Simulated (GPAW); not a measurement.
Entries from a set of simulations; values are calculated unless marked as measured.

```
A C chain with one bond drawn out by 0.6 Å: converging a transmission
1.0
     9.00000    0.00000    0.00000
     0.00000    9.00000    0.00000
     0.00000    0.00000   15.96000
C
12
Direct
  0.50000 0.50000 0.04010
  0.50000 0.50000 0.12030
  0.50000 0.50000 0.20050
  0.50000 0.50000 0.28070
  0.50000 0.50000 0.36090
  0.50000 0.50000 0.44110
  0.50000 0.50000 0.55890
  0.50000 0.50000 0.63910
  0.50000 0.50000 0.71930
  0.50000 0.50000 0.79950
  0.50000 0.50000 0.87970
  0.50000 0.50000 0.95990
# method: GPAW LCAO, PAW setups; Landauer transmission from Green's functions with principal layers (ASE), zero bias (and 1 further level or step)
# program: GPAW 26.7.0
# settings of one run: szp(dzp) basis, PBE, grid spacing 0.2 Å, smearing width 0.1 eV, energies (-3, 3, 0.075) eV, broadening 0.0001 eV, 1×1×5 SCF mesh, 22 k-points along the leads, period 5.12 Å, temperature 77 K, bias (0.1, 0.2, 0.5, 1, 1.5, 2) V, stretch 0.6 Å
# cost: 17 runs, 4.8 min in all on 1 thread of Arm Neoverse V1, shared host (the runs of this entry)
# notes: The geometry was built from estimated bond lengths and not relaxed, so the numbers describe this model structure. The currents use the zero-bias T(E) throughout, which holds only while the bias is small against the distance to the nearest feature.
# conductance at the base settings: 0.899 G₀
# range over the energy step (0.0125 to 0.2 eV): 0.899 to 0.899 G₀
# range over the density threshold (1.0e-6 to 0.1): 0.899 to 0.900 G₀
# range over the k-points along the lead (2 to 30): 0.899 to 0.905 G₀
# range over the broadening (1.0e-6 to 0.05 eV): 0.727 to 0.900 G₀
```

[Logs are printed without paths, hosts, clocks, repeated set-up lines and the standing remarks that a program may print on its own settings, such as how far it seeks lower states.]

[Hosts, paths, dates, database ids (printed as entryN), source tags and the programs' standing remarks are cut or masked in the printed files.]
